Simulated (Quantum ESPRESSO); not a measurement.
# BN (3C polytype, cell built by hand): band edges, effective masses and transport

How do electrons and holes move in BN (3C polytype, cell built by hand)? Find the band edges, their curvature and the transport coefficients against doping.

Main program and level: Quantum ESPRESSO 7.5; DFT PBEsol, scalar-relativistic, plane waves, GBRV ultrasoft pseudopotentials.

### 1. The starting structure

Symmetry: F-43m, No. 216, cubic system. The conventional cell has a = 3.606 Å, b = 3.606 Å, c = 3.606 Å, α = 90.00°, β = 90.00°, γ = 90.00°. B has 4 N at 1.56 Å nearest. Nearest to N lie 4 B at 1.56 Å. Farther neighbours and most contacts between anions are not listed.

### 2. A first look on a coarse mesh

A coarse mesh with broad smearing shows cheaply whether there is a gap and how far the cell is from rest. The later settings follow from it.

probe.in

```
 &control
    calculation='scf',
    prefix='x',
    outdir='./tmp',
    pseudo_dir='./pseudo',
    tprnfor=.true.,
    tstress=.true.,
    verbosity='high',
 /
 &system
    ibrav=0,
    nat=2,
    ntyp=2,
    ecutwfc=45.0,
    ecutrho=270.0,
    occupations='smearing',
    smearing='gaussian',
    degauss=0.01,
 /
 &electrons
    conv_thr=1.0d-07,
    mixing_beta=0.7,
    electron_maxstep=100,
 /
ATOMIC_SPECIES
 B      10.8100  B.upf
 N      14.0070  N.upf
CELL_PARAMETERS angstrom
     0.000000000    1.803122000    1.803122000
     1.803122000    0.000000000    1.803122000
     1.803122000    1.803122000    0.000000000
ATOMIC_POSITIONS crystal
 B      0.000000000   0.000000000   0.000000000
 N      0.750000000   0.750000000   0.750000000
K_POINTS automatic
 8 8 8 0 0 0
```

Launch:

```bash
$ OMP_NUM_THREADS=1 mpirun -n 4 pw.x -nk 4 -in probe.in > probe.out
```

Log:

```text
Program PWSCF v.7.5

     This program is part of the open-source Quantum ESPRESSO suite
     for quantum simulation of materials; please cite
         "P. Giannozzi et al., J. Phys.:Condens. Matter 21 395502 (2009);
         "P. Giannozzi et al., J. Phys.:Condens. Matter 29 465901 (2017);
         "P. Giannozzi et al., J. Chem. Phys. 152 154105 (2020);
     in publications or presentations arising from this work. More details at

     Message from routine setup:
     using ibrav=0 with symmetry is DISCOURAGED, use correct ibrav instead

     G-vector sticks info
     --------------------
     sticks:   dense  smooth     PW     G-vecs:    dense   smooth      PW
     Sum         433     295     97                 5961     3215     645

     Using Slab Decomposition

     bravais-lattice index     =            0
     lattice parameter (alat)  =       4.8188  a.u.
     unit-cell volume          =      79.1229 (a.u.)^3
     number of atoms/cell      =            2
     number of atomic types    =            2
     number of electrons       =         8.00
     number of Kohn-Sham states=            8
     kinetic-energy cutoff     =      45.0000  Ry
     charge density cutoff     =     270.0000  Ry
     scf convergence threshold =      1.0E-07
     mixing beta               =       0.7000
     number of iterations used =            8  plain     mixing
     Exchange-correlation= SLA  PW   PSX  PSC
                           (   1   4  10   8   0   0   0)

     celldm(1)=   4.818801  celldm(2)=   0.000000  celldm(3)=   0.000000
     celldm(4)=   0.000000  celldm(5)=   0.000000  celldm(6)=   0.000000

     crystal axes: (cart. coord. in units of alat)
               a(1) = (   0.000000   0.707107   0.707107 )
               a(2) = (   0.707107   0.000000   0.707107 )
               a(3) = (   0.707107   0.707107   0.000000 )

     reciprocal axes: (cart. coord. in units 2 pi/alat)
               b(1) = ( -0.707107  0.707107  0.707107 )
               b(2) = (  0.707107 -0.707107  0.707107 )
               b(3) = (  0.707107  0.707107 -0.707107 )

     PseudoPot. # 1 for B  read from file:
     ./pseudo/B.upf
     Pseudo is Ultrasoft + core correction, Zval =  3.0
     Using radial grid of  781 points,  4 beta functions with:
                l(1) =   0
                l(2) =   0
                l(3) =   1
                l(4) =   1
     Q(r) pseudized with  8 coefficients,  rinner =    1.100   1.100   1.100

     PseudoPot. # 2 for N  read from file:
     ./pseudo/N.upf
     Pseudo is Ultrasoft + core correction, Zval =  5.0
     Using radial grid of  729 points,  4 beta functions with:
                l(1) =   0
                l(2) =   0
                l(3) =   1
                l(4) =   1
     Q(r) pseudized with  8 coefficients,  rinner =    0.900   0.900   0.900

     atomic species   valence    mass     pseudopotential
     B                 3.00    10.81000     B ( 1.00)
     N                 5.00    14.00700     N ( 1.00)

     24 Sym. Ops. (no inversion) found

                                    s                        frac. trans.

      isym =  1     identity

 cryst.   s( 1) = (     1          0          0      )
                  (     0          1          0      )
                  (     0          0          1      )

 cart.    s( 1) = (  1.0000000 -0.0000000  0.0000000 )
                  ( -0.0000000  1.0000000  0.0000000 )
                  ( -0.0000000  0.0000000  1.0000000 )

      isym =  2     180 deg rotation - cart. axis [0,0,1]

 cryst.   s( 2) = (     0          1         -1      )
                  (     1          0         -1      )
                  (     0          0         -1      )

 cart.    s( 2) = ( -1.0000000  0.0000000  0.0000000 )
                  (  0.0000000 -1.0000000  0.0000000 )
                  (  0.0000000 -0.0000000  1.0000000 )

      isym =  3     180 deg rotation - cart. axis [0,1,0]

 cryst.   s( 3) = (     0         -1          1      )
                  (     0         -1          0      )
                  (     1         -1          0      )

 cart.    s( 3) = ( -1.0000000 -0.0000000 -0.0000000 )
                  (  0.0000000  1.0000000 -0.0000000 )
                  (  0.0000000  0.0000000 -1.0000000 )

      isym =  4     180 deg rotation - cart. axis [1,0,0]

 cryst.   s( 4) = (    -1          0          0      )
                  (    -1          0          1      )
                  (    -1          1          0      )

 cart.    s( 4) = (  1.0000000  0.0000000 -0.0000000 )
                  ( -0.0000000 -1.0000000 -0.0000000 )
                  ( -0.0000000 -0.0000000 -1.0000000 )

      isym =  5     120 deg rotation - cart. axis [-1,-1,-1]

 cryst.   s( 5) = (     0          0          1      )
[...]
cart.    s( 5) = (  0.0000000  1.0000000 -0.0000000 )
[...]
isym =  6     120 deg rotation - cart. axis [-1,1,1]

 cryst.   s( 6) = (     1         -1          0      )
[...]
cart.    s( 6) = ( -0.0000000 -1.0000000 -0.0000000 )
[...]
isym =  7     120 deg rotation - cart. axis [1,1,-1]

 cryst.   s( 7) = (    -1          1          0      )
[...]
cart.    s( 7) = ( -0.0000000  1.0000000  0.0000000 )
[...]
isym =  8     120 deg rotation - cart. axis [1,-1,1]

 cryst.   s( 8) = (     0          0         -1      )
[...]
cart.    s( 8) = (  0.0000000 -1.0000000  0.0000000 )
[...]
isym =  9     120 deg rotation - cart. axis [1,1,1]

 cryst.   s( 9) = (     0          1          0      )
[...]
cart.    s( 9) = ( -0.0000000  0.0000000  1.0000000 )
[...]
isym = 10     120 deg rotation - cart. axis [-1,1,-1]

 cryst.   s(10) = (    -1          0          1      )
[...]
cart.    s(10) = (  0.0000000 -0.0000000  1.0000000 )
[...]
isym = 11     120 deg rotation - cart. axis [1,-1,-1]

 cryst.   s(11) = (     1          0         -1      )
[...]
cart.    s(11) = (  0.0000000  0.0000000 -1.0000000 )
[...]
isym = 12     120 deg rotation - cart. axis [-1,-1,1]

 cryst.   s(12) = (     0         -1          0      )
[...]
cart.    s(12) = ( -0.0000000 -0.0000000 -1.0000000 )
[...]
isym = 13     inv. 180 deg rotation - cart. axis [1,1,0]

 cryst.   s(13) = (     1          0         -1      )
[...]
cart.    s(13) = (  0.0000000 -1.0000000  0.0000000 )
[...]
k = 0.3536 0.1768-0.1768 (   397 PWs)   bands (ev):

    -6.2094   3.5006   8.6922   8.9482  20.2085  22.8462  23.3750  25.1553

     occupation numbers
     1.0000   1.0000   1.0000   1.0000   0.0000   0.0000   0.0000   0.0000

          k =-0.2652-0.4419 0.4419 (   401 PWs)   bands (ev):

[...]
occupation numbers
[...]
k =-0.1768-0.3536 0.3536 (   399 PWs)   bands (ev):

[...]
occupation numbers
[...]
k =-0.0884-0.2652 0.2652 (   398 PWs)   bands (ev):

[...]
occupation numbers
[...]
k = 0.0000-0.1768 0.1768 (   389 PWs)   bands (ev):

[...]
occupation numbers
[...]
k = 0.3536 0.0000 0.0000 (   415 PWs)   bands (ev):

[...]
occupation numbers
[...]
k = 0.4419 0.0884-0.0884 (   409 PWs)   bands (ev):

[...]
occupation numbers
[...]
k =-0.1768-0.5303 0.5303 (   404 PWs)   bands (ev):

[...]
occupation numbers
[...]
k =-0.0884-0.4419 0.4419 (   402 PWs)   bands (ev):

[...]
occupation numbers
[...]
k = 0.0000-0.3536 0.3536 (   407 PWs)   bands (ev):

[...]
k = 0.5303-0.0000 0.0000 (   404 PWs)   bands (ev):

[...]
k =-0.0884-0.6187 0.6187 (   409 PWs)   bands (ev):

[...]
k = 0.0000-0.5303 0.5303 (   399 PWs)   bands (ev):

[...]
k =-0.7071 0.0000 0.0000 (   388 PWs)   bands (ev):

[...]
k = 0.3536 0.1768 0.0000 (   407 PWs)   bands (ev):

[...]
occupation numbers
[...]
k =-0.2652-0.4419 0.6187 (   406 PWs)   bands (ev):

[...]
occupation numbers
[...]
k =-0.1768-0.3536 0.5303 (   414 PWs)   bands (ev):

[...]
occupation numbers
[...]
k =-0.1768-0.5303 0.7071 (   410 PWs)   bands (ev):

[...]
occupation numbers
[...]
k =-0.0884-0.4419 0.6187 (   406 PWs)   bands (ev):

    -3.4687   2.7125   4.5733   6.2815  19.4545  24.1078  25.4592  27.9965

     occupation numbers
     1.0000   1.0000   1.0000   1.0000   0.0000   0.0000   0.0000   0.0000

          k = 0.0000-0.3536 0.5303 (   405 PWs)   bands (ev):

    -3.7971   2.8496   4.3179   7.0615  20.4906  23.4078  25.9769  27.8299

     occupation numbers
     1.0000   1.0000   1.0000   1.0000   0.0000   0.0000   0.0000   0.0000

          k =-0.7071 0.1768-0.0000 (   408 PWs)   bands (ev):

    -3.2337   2.6541   5.3673   5.4504  17.6318  22.0664  27.5558  28.7588

     occupation numbers
     1.0000   1.0000   1.0000   1.0000   0.0000   0.0000   0.0000   0.0000

          k =-0.7071 0.3536 0.0000 (   396 PWs)   bands (ev):

    -3.0609   3.6152   4.1382   4.6044  20.7184  24.6127  25.6184  26.0250

     occupation numbers
     1.0000   1.0000   1.0000   1.0000   0.0000   0.0000   0.0000   0.0000

     the Fermi energy is    12.6548 ev

!    total energy              =     -26.64809639 Ry
     estimated scf accuracy    <          2.7E-09 Ry
     smearing contrib. (-TS)   =      -0.00000000 Ry
     internal energy E=F+TS    =     -26.64809639 Ry

     The total energy is F=E-TS. E is the sum of the following terms:
     one-electron contribution =       4.68852088 Ry
     hartree contribution      =       3.54585227 Ry
     xc contribution           =      -8.47772792 Ry
     ewald contribution        =     -26.40474162 Ry

     convergence has been achieved in   6 iterations

     Forces acting on atoms (cartesian axes, Ry/au):

     atom    1 type  1   force =     0.00000000   -0.00000000    0.00000000
     atom    2 type  2   force =    -0.00000000    0.00000000   -0.00000000
     The non-local contrib.  to forces
     atom    1 type  1   force =    -0.00000000    0.00000000   -0.00000000
     atom    2 type  2   force =    -0.00000000   -0.00000000    0.00000000
     The ionic contribution  to forces
     atom    1 type  1   force =    -0.00000000   -0.00000000   -0.00000000
     atom    2 type  2   force =    -0.00000000   -0.00000000   -0.00000000
     The local contribution  to forces
     atom    1 type  1   force =     0.00000000    0.00000000   -0.00000000
     atom    2 type  2   force =     0.00000000    0.00000000    0.00000000
     The core correction contribution to forces
     atom    1 type  1   force =    -0.00000000   -0.00000000    0.00000000
     atom    2 type  2   force =    -0.00000000   -0.00000000   -0.00000000
     The Hubbard contrib.    to forces
     atom    1 type  1   force =     0.00000000    0.00000000    0.00000000
     atom    2 type  2   force =     0.00000000    0.00000000    0.00000000
     The SCF correction term to forces
     atom    1 type  1   force =    -0.00000000   -0.00000000   -0.00000000
     atom    2 type  2   force =     0.00000000    0.00000000    0.00000000

     Total force =     0.000000     Total SCF correction =     0.000000

     Computing stress (Cartesian axis) and pressure

          total   stress  (Ry/bohr**3)                   (kbar)     P=        3.90
   0.00002654  -0.00000000   0.00000000            3.90       -0.00        0.00
  -0.00000000   0.00002654   0.00000000           -0.00        3.90        0.00
   0.00000000   0.00000000   0.00002654            0.00        0.00        3.90

     kinetic stress (kbar)  18694.84     -0.00      0.00
                               -0.00  18694.84      0.00
                                0.00      0.00  18694.84

     local   stress (kbar)  -3706.18      0.00      0.00
                                0.00  -3706.18      0.00
                                0.00      0.00  -3706.18

     nonloc. stress (kbar)   3764.05      0.00      0.00
                                0.00   3764.05      0.00
                                0.00      0.00   3764.05

     hartree stress (kbar)   2197.48     -0.00     -0.00
                               -0.00   2197.48     -0.00
                               -0.00     -0.00   2197.48

     exc-cor stress (kbar)  -2564.96      0.00     -0.00
                                0.00  -2564.96     -0.00
                               -0.00     -0.00  -2564.96

     corecor stress (kbar)  -2017.44      0.00      0.00
                                0.00  -2017.44      0.00
                                0.00      0.00  -2017.44

     ewald   stress (kbar) -16363.88      0.00      0.00
                                0.00 -16363.88      0.00
                                0.00      0.00 -16363.88

     hubbard stress (kbar)      0.00      0.00      0.00
                                0.00      0.00      0.00
                                0.00      0.00      0.00

     DFT-D   stress (kbar)      0.00      0.00      0.00
[...]
XDM     stress (kbar)      0.00      0.00      0.00
[...]
dft-nl  stress (kbar)      0.00      0.00      0.00
                                0.00      0.00      0.00
                                0.00      0.00      0.00

     TS-vdW  stress (kbar)      0.00      0.00      0.00
                                0.00      0.00      0.00
                                0.00      0.00      0.00

     MDB     stress (kbar)      0.00      0.00      0.00
                                0.00      0.00      0.00
                                0.00      0.00      0.00

     3D-RISM stress (kbar)      0.00      0.00      0.00
                                0.00      0.00      0.00
                                0.00      0.00      0.00

     Writing all to output data dir ./tmp/x.save/ :
     XML data file, charge density, pseudopotentials, collected wavefunctions

   JOB DONE.
```

Wall time 2.8 s (4 MPI ranks of Intel Xeon at 2.70GHz, shared host); peak memory 0.08 GiB; 8.6 s of CPU time.

A gap read on the k-mesh alone can miss the band edges.

This step gave:

| Item | Value |
| --- | --- |
| free energy | -362.5658 eV |
| energy per atom | -181.2829 eV |
| volume per atom | 5.862 Å³ |
| pressure | 0.3900 GPa |
| gap on the ground-state mesh | 4.292 eV |

The cell starts near rest (0.4 GPa), and the mesh shows a gap of 4.29 eV.

[end of part 1 of 5]

[Launcher and loader lines and one remark on files are left out of these logs.]

[Logs are printed without paths, hosts, clocks, repeated set-up lines and the standing remarks that a program may print on its own settings, such as how far it seeks lower states.]

[Hosts, paths, dates, database ids (printed as entryN), source tags and the programs' standing remarks are cut or masked in the printed files.]
